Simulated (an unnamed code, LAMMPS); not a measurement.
# Charge trapping in glassy 40SiO2-28Al2O3-16Li2O-16SrO (mol %) (85 atoms), part 2 of 4

Does an extra electron or hole in glassy 40SiO2-28Al2O3-16Li2O-16SrO (mol %) (85 atoms) stay spread out, or do the atoms trap it?

unnamed code; Kohn-Sham DFT, PBE, PAW (set soft_2), plane waves.

The cell: 10 Si, 14 Al, 8 Li, 4 Sr and 49 O. The quench rate of 6 K/ps is many orders above laboratory rates. The network of bonds at the start is that of the classical potential that made the cell. The Brillouin zone is sampled at Γ only, in a cell whose shortest periodic width is 10 Å.

So far. Step 2 (Single point at the start): The r.m.s. force at the start is 0.70 eV/Å. Step 3 (Relaxation): The relaxation converged after 12 steps, 3.33 eV below its start, with a largest force component of 0.030 eV/Å.

### 4. Single point at the relaxed geometry

The electronic structure is read at the final geometry, in a run of its own.

Input file input.yaml:

```yaml
crystal:
  lattice:
    - [10.3272, 0.0, 0.0]
    - [0.0, 10.3272, 0.0]
    - [0.0, 0.0, 10.3272]
  atoms:
    - { symbol: Si, position: [0.70567, 0.32502, 0.29787] }
    - { symbol: Si, position: [0.90292, 0.54236, 0.92101] }
    - { symbol: Si, position: [0.25582, 0.29868, 0.82333] }
    - { symbol: Si, position: [0.14477, 0.5113, 0.12939] }
    - { symbol: Si, position: [0.26387, 0.71983, 0.96232] }
    - { symbol: Si, position: [0.224, 0.26087, 0.45043] }
    [... 73 atom lines left out ...]
    - { symbol: O, position: [0.44643, 0.42693, 0.18882] }
    - { symbol: O, position: [0.26728, 0.60344, 0.07664] }
    - { symbol: O, position: [0.35483, 0.34272, 0.44111] }
    - { symbol: O, position: [0.83796, 0.25579, 0.3609] }
    - { symbol: O, position: [0.95473, 0.58976, 0.78283] }
    - { symbol: O, position: [0.10104, 0.27113, 0.81618] }
kpoints:
  mp_grid: { grid: [1, 1, 1] }
hamiltonian:
  xc: pbe
scf:
  occupations: { method: fixed }
output:
  forces: true
  stress: true
  populations: true
  dos:
    method: { smearing: { sigma: 0.1 } }
    de: 0.1
    projected: { site_lists: { Al: [Al], Li: [Li], O: [O], Si: [Si], Sr: [Sr] } }
  eigenvalues: true
  write_density: true
  write_potential: true
  volumetric_format: npy
```

On the command line:

```sh
> dft run input.yaml --threads 4 --pin off --max-ram 8192MiB --backend cpu --events-out ev --progress --plain --runs-dir out
```

Numbers of over 12 decimals in the logs are rounded to 6 here.

Log:

```text
[...]
Crystal: 85 atoms, lattice volume = 1101.407 Å³
Basis set: ecut = 420 eV, 21559 PW (Γ), exchange–correlation on 144×144×144 points (8 copies of the dense FFT grid, shifted against one another)
Bands: 305, of which v1, the nominal top of the filled ones, is band 220 counted from 1 (219 counted from 0)
Symmetry: 1 space group operations
[...]
k-points: 1
[...]
SCF iter   1: F=—  HF=-57615.461680 eV  |F-HF|=—  |Δ(HF+E_count)|=         —  Δρ=1.76e-3  dr2=4.63e-2  ethr=1.77e-3  ⟨swp⟩=5.0  Hψ=1171  notcnv=0  defer=82
[...]
SCF iter   9: F=-57615.476205 eV  HF=-57615.476205 eV  |F-HF|=2.16e-8  |Δ(HF+E_count)|=   5.15e-8  Δρ=1.48e-6  dr2=2.67e-8  ethr=2.27e-11  ⟨swp⟩=22.0  Hψ=3300  notcnv=0
SCF 1 converged in 9 iterations: F = -57615.476205 eV  dr2 = 2.67e-8
[...]
SCF converged after 9 iterations
Free energy (F): -57615.476205 eV
[...]
Internal energy: -57615.476205 eV  (E = F + TS)
E sigma→0 (E₀):  -57615.476205 eV
Fermi energy:    3.738568 eV
[...]
--- Forces (eV/Å), atoms counted from 1 ---
  atom   1  Si    -0.00966960    -0.00128546    -0.00994983
  atom   2  Si    -0.00719566     0.00427560    -0.03054817
  atom   3  Si     0.00096332    -0.00702545    -0.02001203
  atom   4  Si    -0.02348989    -0.00426859     0.00345771
  atom   5  Si    -0.00453475    -0.00810309     0.02242460
  atom   6  Si    -0.00571070     0.00408108     0.01116727
  atom   7  Si    -0.00959317    -0.00286481    -0.00781301
  atom   8  Si    -0.00436119    -0.00056454     0.00043812
  atom   9  Si     0.00428901     0.00351526    -0.00005400
  atom  10  Si    -0.01023682    -0.01131261    -0.01593291
  atom  11  Al    -0.00396376    -0.01561301    -0.00835451
  atom  12  Al    -0.00165415    -0.00603916    -0.00173764
  atom  13  Al    -0.01289133     0.00108993    -0.00186987
  atom  14  Al    -0.00837487     0.00154284    -0.00294284
[...]
atom  84  O      0.01123349     0.01320127     0.00086185
  atom  85  O      0.00402000    -0.00297682    -0.00155640
  max |Σ_I F_I| component: 8.41e-5 eV/Å
--- Stress (GPa, compression-positive) ---
        0.877885      -0.776299      -1.217503
       -0.776306       0.046940      -0.366427
       -1.217510      -0.366435      -0.128310
  P = ⅓ Tr σ = 0.2655 GPa (2.655 kbar)
--- Band table (eV) ---
[...]
--- Löwdin populations: 85 sites ---
  site symbol       q [e]
     0     Si      2.3169
     1     Si      2.3726
     2     Si      2.3991
[...]
84      O      7.0040
  spilling = 0.011064 (of n_electrons = 440.000000)
```

Wall time 27 s (4 threads of Arm Neoverse N1, shared host); peak memory 1.3 GiB.

Numbers from this run:

```
free energy                                      : -57615.4762 eV
free energy per atom                             : -677.8291 eV/atom
SCF cycles                                       : 9
pressure                                         : 0.2655 GPa
r.m.s. force component                           : 0.00723 eV/Å
longest force                                    : 0.03167 eV/Å
Fermi energy                                     : 3.739 eV
gap (highest filled to lowest empty level) : 3.819 eV
spilling of the projection                       : 0.01106
```

Löwdin charges by element (they lack the spilled electrons, 0.057 e an atom on average):

| element | coordination | atoms | mean charge (e) | spread | least | most |
| --- | --- | --- | --- | --- | --- | --- |
| Al | all | 14 | 1.28 | 0.0373 | 1.20 | 1.33 |
| Li | all | 8 | 0.822 | 0.0158 | 0.796 | 0.842 |
| O | all | 49 | -0.892 | 0.0607 | -1.09 | -0.785 |
| Si | all | 10 | 1.67 | 0.0356 | 1.60 | 1.71 |
| Sr | all | 4 | 1.86 | 0.0113 | 1.84 | 1.87 |

States in the cell by windows of 1 eV, zero at the Fermi level; the larger projections on atomic orbitals stand beside the total:

| from (eV) | to (eV) | total | O p |
| --- | --- | --- | --- |
| -10 | -9 | 0.0 | 0.0 |
| -9 | -8 | 4.0 | 2.7 |
| -8 | -7 | 8.0 | 5.5 |
| -7 | -6 | 11.0 | 7.9 |
| -6 | -5 | 22.8 | 17.4 |
| -5 | -4 | 32.3 | 25.3 |
| -4 | -3 | 46.7 | 38.7 |
| -3 | -2 | 56.4 | 50.7 |
| -2 | -1 | 67.5 | 63.7 |
| -1 | 0 | 43.9 | 42.2 |
| 0 | 1 | 1.3 | 1.3 |
| 1 | 3 | 0.0 | 0.0 |
| 3 | 4 | 2.0 | 0.0 |
| 4 | 5 | 2.0 | 0.1 |

With fixed occupations the program's Fermi level is the highest filled level; weight inside the gap is the broadening of levels at its edges.

Between -26 and -10 eV lie 122 more states.

The stored curve holds about 416 of the 440 electrons; the rest, give or take the few that broadening carries across the Fermi level, lie in deeper levels below its range.

The levels nearest the highest filled one (over half full), pooled over k-points and spins:

| level less the highest filled one (eV) | occupation |
| --- | --- |
| -0.438 | 2 |
| -0.395 | 2 |
| -0.302 | 2 |
| -0.217 | 2 |
| -0.196 | 2 |
| 0 | 2 |
| 3.82 | 0 |
| 4.83 | 0 |
| 5.56 | 0 |
| 5.63 | 0 |
| 5.76 | 0 |
| 5.94 | 0 |

Valence density in the ac plane at fractional y = 0.313, with atoms of Si and Al and Li and Sr and O within 0.2 Å of it. It is the smooth field of the valence electrons, not physical close to the nuclei.

Ten steps, logarithmic in the rise over the least value, from '_' (0.0 e/Å³) to '@' (7.0 e/Å³), each cell a mean:
```
@@%%--....::==**%%%%##==--::==##@@@@##++::....::--::::::**
====::::::::==**####**--::::==##@@@@##++::..::------::..::
::--==++==----==++++==::....--++****++--::::--====--::....
--++####**++--::------........------::......::------::....
--++##%%##++--::------::....--====--::..__....::::........
::==++**++==----====--::::--**####**==::________......::::
--::----::::::--====--::::++########**::________..::======
==::..........::------::::==########++::________..--++****
==::..________....::......--++****++--..________..--++**++
::....................____..::----::..____________::--====
..::------::::..::::::::..____........______________......
..--++++++==----==++++==--..__..::::::::..________________
::==**##**++--==++##%%##++::..::--++++==::............____
..--++++++==--==**%%@@%%++--::--++**##++--::::--==--::....
..::------------==******==::..::==****++==--==++**++==::..
##++::..::::::::::------::....::--======----++**##**==--++
@@##::..........................::------..::==++++==----%%
##++::::--::::..______..........::--====--::----::::....++
..::--++**++--::..__....::::::..::--====----::::....______
..::==##%%##++--......::::--::::::::----::::..........____
..::==**##**==::....::::::::::::................::::::..__
__..::======--::::::::::......::..............--====--::..
--::....::::::--====--::......------::......::--======::::
%%##--__....--++####++==::::--++****++--::..::--------::++
```
Columns run along a (10.3 Å), rows up along c (10.3 Å). Atoms in or near the plane, at fractional coordinates: Si at (0.71, 0.30), Si at (0.26, 0.82), Al at (0.45, 0.06), Li at (0.02, 0.99), Li at (0.00, 0.30), Sr at (0.55, 0.71), O at (0.58, 0.95).

Electrostatic potential energy in the ac plane at fractional y = 0.313, with atoms of Si and Al and Li and Sr and O within 0.2 Å of it. With pseudopotentials it is smooth inside the atoms' cores, unlike the true potential.

Ten even steps from '_' (-41 eV) to '@' (10 eV), each cell a mean:
```
::--##@@@@@@@@**....++%%######==____==##********%%@@@@%%++
**##%%@@@@@@%%**----##@@@@@@@@++....==##********%%@@@@@@##
@@@@@@%%@@##++----**%%@@@@@@@@%%****%%%%##****##%%@@@@@@@@
@@%%++==**++______--##@@@@@@@@@@@@@@@@@@%%%%%%@@@@@@@@@@@@
@@%%==::++++______--##@@@@%%##****##%%%%@@@@@@@@@@@@@@@@@@
@@@@%%##%%##==::--**%%@@%%##--____::**%%@@@@@@@@@@@@%%%%%%
##%%@@@@@@@@%%%%%%%%@@@@%%**________==##%%@@@@@@%%%%##****
**%%@@@@@@@@@@@@@@@@@@@@%%**..______==##%%@@@@@@%%##++----
**%%@@@@@@@@@@@@@@@@@@@@@@##++::::==##%%@@@@@@@@%%##++====
%%%%@@@@@@@@@@@@@@@@@@@@@@@@%%####%%%%@@@@@@@@@@%%%%######
@@@@@@@@@@%%%%%%@@@@@@@@@@@@@@@@@@@@@@@@@@@@@@@@@@@@%%%%%%
@@@@%%######++**##%%%%@@@@@@@@@@@@@@@@@@@@@@@@@@@@@@@@@@@@
@@@@##++++--..::++--::==%%@@@@@@@@@@%%@@@@@@@@@@@@@@@@@@@@
@@@@%%####==..::++::..--%%@@@@@@@@****%%@@@@@@@@@@@@@@@@@@
%%%%@@@@%%##++**####**##@@@@@@@@@@##**##**##%%##**##@@@@%%
==**%%@@@@%%%%%%@@@@@@@@@@@@@@@@@@%%##--__..++**++##@@%%++
..==##@@@@@@@@@@@@@@@@@@@@@@@@@@@@%%++______::##%%@@@@##--
==**%%@@@@@@@@@@@@@@@@@@@@@@@@@@@@%%**..____==%%@@@@@@%%++
%%@@@@%%##%%@@@@@@@@@@@@@@@@@@@@@@@@%%##++**##@@@@@@@@@@%%
@@@@@@++::++%%%%@@@@@@@@@@@@@@@@@@@@@@@@@@@@@@@@@@@@@@@@@@
@@@@@@##==**%%%%@@@@%%##****##%%@@@@@@@@@@@@@@@@@@@@@@@@@@
@@@@@@@@%%@@@@@@@@@@%%****##****%%@@@@@@@@@@@@@@@@@@@@@@@@
####%%@@@@@@@@@@@@@@##**##%%****%%@@@@@@%%%%%%@@@@@@@@@@%%
--==##@@@@@@@@%%++++##**************%%%%**++**##%%@@@@%%++
```
Columns run along a (10.3 Å; values clipped at the 3rd and 97th percentile), rows up along c (10.3 Å). Atoms in or near the plane, at fractional coordinates: Si at (0.71, 0.30), Si at (0.26, 0.82), Al at (0.45, 0.06), Li at (0.02, 0.99), Li at (0.00, 0.30), Sr at (0.55, 0.71), O at (0.58, 0.95).

Between filled and empty levels lie 3.82 eV (at Γ alone); a semilocal functional tends to put such gaps too low. In a disordered cell it changes from sample to sample, and tail or defect levels can set it. Mean Löwdin charges: Al +1.28, Li +0.82, O -0.89, Si +1.67, Sr +1.86 e (they miss 1.1 % of the electrons, so they add up to more than the cell's charge).

### 5. An extra electron, atoms held

The electron count changes by one with the atoms held: a vertical process, on a uniform background, with spin and a narrow Fermi–Dirac smearing. Its energy against the neutral cell hangs on the program's zero of potential.

input.yaml, the sections that differ from step 4:

```yaml
crystal:
  lattice:
    - [10.3272, 0.0, 0.0]
    - [0.0, 10.3272, 0.0]
    - [0.0, 0.0, 10.3272]
  atoms:
    [... the 85 atom lines of step 4 ...]
total_charge: -1
scf:
  occupations: { method: fermi_dirac, width: 0.01 }
  lower_state_search: "off"
magnetization:
  spin_polarized: true
  initial_magnetization: 1
# kpoints, hamiltonian, output: as in step 4
```

Log:

```text
[...]
Crystal: 85 atoms, lattice volume = 1101.407 Å³
Basis set: ecut = 420 eV, 21559 PW (Γ), exchange–correlation on 144×144×144 points (8 copies of the dense FFT grid, shifted against one another)
Bands: 306, of which v1, the nominal top of the filled ones, is band 221 counted from 1 (220 counted from 0)
Symmetry: 1 space group operations
[...]
k-points: 1
[...]
Starting moments: Σ|m| = 1 μB on 85 of 85 sites
[...]
SCF iter   1: F=—  HF=-57646.143451 eV  |F-HF|=—  |Δ(HF+E_count)|=         —  Δρ=4.77e-2 (↑4.68e-2 ↓4.77e-2)  dr2=1.24e2  dr2_m=3.32e-2  M=1.000 μB ∫|m|=1.006 μB  β_m=1.00  ethr=3.10e-3  ⟨swp⟩=9.0  Hψ=3192  notcnv=0  defer=134
[...]
spin=Collinear: Resta preconditioning applied to the charge; magnetization (m = ρ↑ − ρ↓) channel mixes plain (no charge-response kernel on spin).
SCF iter   2: F=—  HF=-57620.470341 eV  |F-HF|=—  |Δ(HF+E_count)|=         —  Δρ=2.46e-2 (↑2.46e-2 ↓2.46e-2)  dr2=4.24e1  dr2_m=4.75e-3  M=1.000 μB ∫|m|=1.036 μB  β_m=0.30  ethr=3.10e-3  ⟨swp⟩=3.0  Hψ=1110  notcnv=0  defer=160
[...]
SCF iter   8: F=—  HF=-57607.977320 eV  |F-HF|=—  |Δ(HF+E_count)|=   7.12e-3  Δρ=3.81e-4 (↑3.81e-4 ↓3.70e-4)  dr2=4.23e-3  dr2_m=4.71e-4  M=0.999 μB ∫|m|=1.032 μB  β_m=0.30  ethr=2.89e-6  ⟨swp⟩=2.5  Hψ=905  notcnv=0  defer=161
[...]
spin-set hold released at iteration 8 (site moments contracting): the magnetisation degrees of freedom join the quasi-Newton model from the next iteration; the mixer history was flushed
SCF iter   9: F=—  HF=-57607.979363 eV  |F-HF|=—  |Δ(HF+E_count)|=   2.04e-3  Δρ=2.89e-4 (↑2.89e-4 ↓2.71e-4)  dr2=2.67e-3  dr2_m=2.69e-4  M=0.999 μB ∫|m|=1.033 μB  β_m=0.65  ethr=9.59e-7  ⟨swp⟩=2.5  Hψ=615  notcnv=0  defer=161
[...]
SCF iter  17: F=-57607.985110 eV  HF=-57607.985110 eV  |F-HF|=3.30e-9  |Δ(HF+E_count)|=   2.35e-8  Δρ=3.75e-7 (↑3.75e-7 ↓3.33e-7)  dr2=9.66e-9  dr2_m=4.24e-11  M=0.998 μB ∫|m|=1.038 μB  ethr=9.40e-12  ⟨swp⟩=6.0  Hψ=3432  notcnv=0
SCF 1 converged in 17 iterations: F = -57607.985110 eV  dr2 = 9.66e-9
[...]
SCF converged after 17 iterations
Magnetization: 0.9982 μB (220.9991 up, 220.0009 down)
Absolute magnetization: 1.0387 μB (∫|ρ↑−ρ↓|, with the PAW one-centre terms)
[...]
Per-site moments (μB) at R_I (Å): [(0.000846024, 0.670962), (0.00125409, 0.660229), (0.000828654, 0.667897), (0.00172196, 0.667547), (0.000866727, 0.668248), [...]
Free energy (F): -57607.985110 eV
[...]
Internal energy: -57607.984964 eV  (E = F + TS)
E sigma→0 (E₀):  -57607.985037 eV
Entropy (-TS):   -0.000146 eV (-0.002 meV/atom)
Fermi energy:    7.504033 eV
[...]
--- Forces (eV/Å), atoms counted from 1 ---
  atom   1  Si    -0.00700506     0.01073081     0.21881955
  atom   2  Si    -0.08993115    -0.16293716    -0.20048943
  atom   3  Si    -0.04121205     0.01942485    -0.11626908
  atom   4  Si    -0.06942720     0.04110469     0.03678189
  atom   5  Si    -0.00718133     0.00606972     0.03883910
  atom   6  Si    -0.08261925     0.12753073     0.08368425
  atom   7  Si    -0.04001013     0.25138886    -0.02503647
  atom   8  Si    -0.00724997    -0.13451540     0.08655647
  atom   9  Si     0.02860697     0.12030594     0.01359543
  atom  10  Si     0.00769947     0.05946038     0.08142921
  atom  11  Al    -0.05889165    -0.09338199    -0.07516106
  atom  12  Al     0.01523259    -0.07293848    -0.01820514
  atom  13  Al    -0.01176453     0.14566700     0.13501565
  atom  14  Al     0.05175815    -0.01702368     0.08727681
[...]
atom  84  O      0.01942892     0.16672586     0.09857792
  atom  85  O      0.05347313    -0.07963502     0.09895119
  max |Σ_I F_I| component: 8.10e-5 eV/Å
--- Stress (GPa, compression-positive) ---
        0.752715      -0.756969      -1.132451
       -0.756976       0.107388      -0.367986
       -1.132458      -0.367993       0.036977
  P = ⅓ Tr σ = 0.2990 GPa (2.990 kbar)
--- Band table (eV) ---
[...]
--- Löwdin populations: 85 sites ---
  site symbol       q [e]    m [muB]
     0     Si      2.3227     0.0044
     1     Si      2.3799     0.0043
     2     Si      2.4038     0.0033
[...]
84      O      7.0079     0.0055
  spilling = 0.011222 (of n_electrons = 441.000000)
```

It took 72 s on 4 threads; peak memory 2.1 GiB.

An extra electron, atoms held: the energy stands 7.49 eV above that of the reference, with a moment of 1.00 μB.

The levels nearest the highest filled one (over half full), pooled over k-points and spins:

| level less the highest filled one (eV) | occupation |
| --- | --- |
| -3.91 | 1 |
| -3.78 | 1 |
| -3.78 | 1 |
| 0 | 0.999 |
| 0.140 | 0.001 |
| 0.931 | 0 |
| 1.31 | 0 |
| 1.74 | 0 |

Spin density in the ac plane at fractional y = 0.313, with atoms of Si and Al and Li and Sr and O within 0.2 Å of it.

Ten even steps from '_' (-0.06 × 1e-2 e/Å³) to '@' (2.16 × 1e-2 e/Å³), each cell a mean:
```
________________....____________..::______________________
________________....____________....______________________
__________________________________________________________
________________________..______________....______________
______..____________........__________..::::::....________
______________________....::____::..__::======--::..______
______________________....::__..==....++######**++--..____
________________________....__--++..::##@@@@@@@@##==..____
______________________________::::__--**%%@@@@@@%%++..__..
__________________________________..::==**######**==..____
____________________________________..::--======--::..____
______________________________________....::::::::....____
____________________________________________..____________
__________________________________________________________
__________________________________________________________
__________________________________________________________
__________________________________________________________
__________________________________________________________
__________________________________________________________
__________________________________________________________
__________________________________________________________
__________________________________________________________
__________________________________________________________
__________________________________________________________
```
Columns run along a (10.3 Å), rows up along c (10.3 Å). Atoms in or near the plane, at fractional coordinates: Si at (0.71, 0.30), Si at (0.26, 0.82), Al at (0.45, 0.06), Li at (0.02, 0.99), Li at (0.00, 0.30), Sr at (0.55, 0.71), O at (0.58, 0.95).

(Part 2 of 4 ends here.)

[Logs are printed without paths, hosts, clocks, repeated set-up lines and the standing remarks that a program may print on its own settings, such as how far it seeks lower states.]

[Hosts, paths, dates, database ids (printed as entryN), source tags and the programs' standing remarks are cut or masked in the printed files.]
